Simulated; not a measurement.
# MgSnO3 (model cell, started as cubic perovskite with Sn in the octahedra): phonon inputs changed, part 2 of 2

Aim: a phonon run on MgSnO3 (model cell, started as cubic perovskite with Sn in the octahedra) at the usual settings, then tests of other inputs against it.

DFT PBEsol, scalar-relativistic, plane waves, PAW; PAW set soft_1.

So far. Step 2 (Linear response at the zone centre): Before it was imposed, the acoustic sum rule was missed by 1.3e-4 eV/Å² and the charge sum rule by 0.0038 e. Small misses are needed for a sound result but don't prove that mesh and cutoff are converged. The lowest optical mode is imaginary, 249.3i cm⁻¹, so the energy falls along it.

The structure was built from a prototype and need not be the compound's stable phase.

**3. The dispersion**

Stability and thermal properties need the whole zone. Linear response on a 2×2×2 q mesh gives force constants as far as a supercell of that size would, and the tensors from the zone-centre run are typed in so that the long-range dipole term is interpolated apart.

Input file input.yaml:

```yaml
crystal:
  lattice:
    - [3.9858775945, 0.0, 0.0]
    - [0.0, 3.9858775945, 0.0]
    - [0.0, 0.0, 3.9858775945]
  atoms:
    - { symbol: Mg, position: [0.0, 0.0, 0.0] }
    - { symbol: Sn, position: [0.5, 0.5, 0.5] }
    - { symbol: O, position: [0.5, 0.5, 0.0] }
    - { symbol: O, position: [0.5, 0.0, 0.5] }
    - { symbol: O, position: [0.0, 0.5, 0.5] }
kpoints:
  mp_grid: { grid: [12, 12, 12] }
hamiltonian:
  xc: pbesol
  pseudopotentials: { kind: paw, paw: { folder: soft_1 }, xc_functional: pbe }
scf:
  occupations: { method: fixed }
output:
  eigenvalues: true
phonons:
  method: dfpt
  qmesh: [2, 2, 2]
  temperatures: { t_max: 1000, t_step: 50 }
  qpath:
    path:
      - [[0.0, 0.0, 0.0], [0.0, 0.5, 0.0], [0.5, 0.5, 0.0], [0.0, 0.0, 0.0], [0.5, 0.5, 0.5], [0.0, 0.5, 0.0]]
      - [[0.5, 0.5, 0.5], [0.5, 0.5, 0.0]]
    npoints: 10
  non_analytic_term:
    high_frequency_dielectric_tensor: [[4.2923, 0.0, 0.0], [0.0, 4.2923, 0.0], [0.0, 0.0, 4.2923]]
    born_effective_charges:
      - { species: Mg, tensor: [[2.6599, 0.0, 0.0], [0.0, 2.6599, 0.0], [0.0, 0.0, 2.6599]] }
      - { species: Sn, tensor: [[3.9691, 0.0, 0.0], [0.0, 3.9691, 0.0], [0.0, 0.0, 3.9691]] }
      - { species: O, tensor: [[-1.7405, 0.0, 0.0], [0.0, -1.7405, 0.0], [0.0, 0.0, -3.1479]] }
      - { species: O, tensor: [[-1.7405, 0.0, 0.0], [0.0, -3.1479, 0.0], [0.0, 0.0, -1.7405]] }
      - { species: O, tensor: [[-3.1479, 0.0, 0.0], [0.0, -1.7405, 0.0], [0.0, 0.0, -1.7405]] }
    source: "zone-centre run at this cell"
```

Started as:

```sh
> dft run input.yaml --threads 8 --pin off --max-ram 16384MiB --backend cpu --events-out ev --progress --plain --runs-dir out
```

Numbers of over 12 decimals in the logs are rounded to 6 here.

Log:

```text
[...]
Crystal: 5 atoms, lattice volume = 63.325 Å³
Basis set: ecut = 420 eV, 1237 PW (Γ), exchange–correlation on 54×54×54 points (8 copies of the dense FFT grid, shifted against one another)
Bands: 26, of which v1, the nominal top of the filled ones, is band 21 counted from 1 (20 counted from 0)
Symmetry: 48 space group operations
k-points: 84 of 1728
[...]
SCF iter   1: F=—  HF=-9544.735854 eV  |F-HF|=—  |Δ(HF+E_count)|=         —  Δρ=6.62e-2  dr2=2.04e0  ethr=3.10e-3  ⟨swp⟩=4.4  Hψ=9447  notcnv=0  defer=238
[...]
SCF iter  11: F=-9544.445063 eV  HF=-9544.445063 eV  |F-HF|=0.00e0  |Δ(HF+E_count)|=  9.09e-12  Δρ=4.23e-8  dr2=7.53e-13  ethr=1.00e-12  ⟨swp⟩=12.3  Hψ=12540  notcnv=0
SCF 1 converged in 11 iterations: F = -9544.445063 eV  dr2 = 7.53e-13
[...]
NSCF: frozen V_eff on 84 k-points
[...]
DFPT response loops at q = (0, 0, 0) (fractional): preconditioner auto → Resta (q_TF=auto, 2.548 Å⁻¹)  ε∞=7.9 (no band partly filled); β = 1.00, the filter's whole step (`scf.mixing.beta` (0.50) is not read by the response loops at its default; to damp them type it under 1.00, their step now; it binds the ground state too); Broyden in place of MSR1
[...]
SCF converged after 11 iterations
Free energy (F): -9544.445063 eV
[...]
Internal energy: -9544.445063 eV  (E = F + TS)
E sigma→0 (E₀):  -9544.445063 eV
Fermi energy:    7.770896 eV
[...]
--- Band table (eV; the first three rows and the last of 84) ---
  k-point 0: bands = [... 17 lower, 6.5373, 6.6502, 6.6502, 6.6502, 8.7445, 10.3816, 16.7264, 16.7264, ... 1 higher]
  k-point 1: bands = [... 17 lower, 6.5257, 6.6158, 6.6370, 6.6370, 9.0060, 10.5674, 16.4230, 16.8410, ... 1 higher]
  k-point 2: bands = [... 17 lower, 6.4734, 6.5247, 6.6201, 6.6201, 9.5782, 11.1054, 15.8278, 17.1628, ... 1 higher]
  k-point 83: bands = [... 17 lower, 7.1930, 7.7709, 7.7709, 7.7709, 10.4172, 15.2963, 15.2963, 15.2963, ... 1 higher]
--- Phonons (Γ-DFPT): 4 representative perturbations + reference (Σ response iterations 15) ---
  ASR residual: 5.868e-5 → 0.000e0 eV/Å²; symmetrization residual: 4.224e-6 eV/Å²
  ASR residual per site (eV/Å²): 5.87e-5 1.18e-5 3.83e-5 3.83e-5 3.83e-5
[...]
--- Phonons (arbitrary-q DFPT): 4 irreducible q on the 2×2×2 mesh ---
  q = [0.0000, 0.0000, 0.0000] (star 1, of the zone-centre solve; hermiticity 2.62e-7, symmetrization 1.90e-12): -249.28 -249.28 -249.28 -189.03 -189.03 -189.03 -0.00 -0.00 0.00 230.33 230.33 230.33 777.94 777.94 777.94
  q = [0.0000, 0.0000, -0.5000] (star 3, 9 solved perturbations in 2646 linear systems a pass and spin channel, the states on 343 of 1728 k-point pairs; hermiticity 2.09e-7, symmetrization 3.28e-13): -227.13 -227.13 -151.25 -151.25 -149.15 155.74 155.74 167.82 167.82 186.59 209.15 359.55 779.16 779.16 834.16
[...]
sum rule: each row above includes the acoustic sum rule's correction from the zone centre's row sums; it moved no ω² by more than (0.81 cm⁻¹)²
  mesh force constants: q→R imaginary residual 6.34e-18; ASR residual 5.868e-5 → 0.000e0 eV/Å²; symmetrization residual 4.974e-14 eV/Å²
  interpolated dispersion: 63 rows × 15 modes
  density of states and harmonic sums: on the 16×16×16 q-mesh, interpolated from the force constants of a 2×2×2 supercell (with the dipole–dipole term of supplied tensors)
  largest difference from the sums on the solved wave vectors: F 9.11e-2 eV, S 1.38e-4 and C_V 4.61e-5 eV/K
  zero-point energy: 0.239637 eV/cell   skipped modes (ω ≤ 0): 904, of them read as no rigid motion or as one in doubt: 901 (5.459e0 modes/cell left out, lowest -325.45 cm⁻¹)   left out of the sums: 3.64e-1 of the cell's modes: C_V's classical limit lies that fraction below 3 k_B per atom; for a crystal, a wire or a layer, F and S can be off by more, and a phonons.interpolated_qmesh denser along its periods is the remedy for the sampling
```

Run time: 3.7 min. Hardware: 8 threads of Arm Neoverse V2, shared host; peak memory 1.6 GiB.

This step gave:

```
sum-rule residual before enforcement                    : 5.87e-5 eV/Å²
lowest frequency on the path                            : -325.5 cm⁻¹
highest frequency on the path or at a solved wavevector : 891.3 cm⁻¹
lowest mode on the q mesh (acoustic modes at Γ apart)   : -325.4 cm⁻¹
```

Frequencies (cm⁻¹) solved at each irreducible wavevector; negative means imaginary. Frequencies by wavevector, by row:

```
q in reciprocal lattice units  star  mode 1  mode 2  mode 3  mode 4  mode 13  mode 14  mode 15
                        0 0 0     1  -249.3  -249.3  -249.3    -189    777.9    777.9    777.9
                     0 0 -0.5     3  -227.1  -227.1  -151.2  -151.2    779.2    779.2    834.2
                  0 -0.5 -0.5     3  -322.9  -242.7  -242.7  -144.8    651.6    781.6    864.8
               -0.5 -0.5 -0.5     1  -325.4  -325.4  -325.4  -223.1    649.7    649.7    891.2
```

Symmetry leaves 4 wavevectors to solve. The lowest mode among them, the acoustic zeros apart, lies at q = (-0.5, -0.5, -0.5) and is imaginary, 325.4i cm⁻¹, so the energy falls along it.

**4. Test: Raman on, field off**

The change under test: Raman on, field off. Against the base run the input also has no q mesh and a cap on SCF iterations.

This step: DFT PBEsol, scalar-relativistic, plane waves, PAW.

input.yaml, the sections that differ from step 3:

```yaml
scf:
  occupations: { method: fixed }
  max_iter: 70
phonons:
  method: dfpt
  dielectric: false
  raman: true
# crystal, kpoints, hamiltonian, output: as in step 3
```

Log:

```text
Error: invalid value for `phonons.raman`: set without dielectric: true under method: dfpt — Raman tensors are formed of the response to a field; remove raman, or set dielectric: true
```

Elapsed: 0.04 s, on 8 threads; peak memory 0.029 GiB.

The program refused the input before any cycle.

The program's message: “Error: invalid value for `phonons.raman`: set without dielectric: true under method: dfpt — Raman tensors are formed of the response to a field; remove raman, or set dielectric: true”

The fault put into the input: Raman tensors without the field response.

**5. Outcome**

| Property | Result |
| --- | --- |
| highest optical mode at the zone centre (no LO-TO term), base | 778 cm⁻¹ |
| lowest optical zone-centre mode, base | -249 cm⁻¹ |

In words: With Raman on, field off the run was refused at the start: Raman tensors without the field response. The base run itself has imaginary modes: it ran to its end, but the structure is not a minimum. The q mesh stands for a supercell only 8.0 Å across, so branches between the solved wavevectors are rough. Spin-orbit coupling is left out, which can matter for the heavy elements here. The PAW files were made for PBE and serve the other functionals too. The starting cell was built on a prototype and not taken from a measurement, so the phase need not exist. These are harmonic frequencies at zero temperature: anharmonic shifts, linewidths and thermal expansion are left out.

[Logs are printed without paths, hosts, clocks, repeated set-up lines and the standing remarks that a program may print on its own settings, such as how far it seeks lower states.]

[Hosts, paths, dates, database ids (printed as entryN), source tags and the programs' standing remarks are cut or masked in the printed files.]
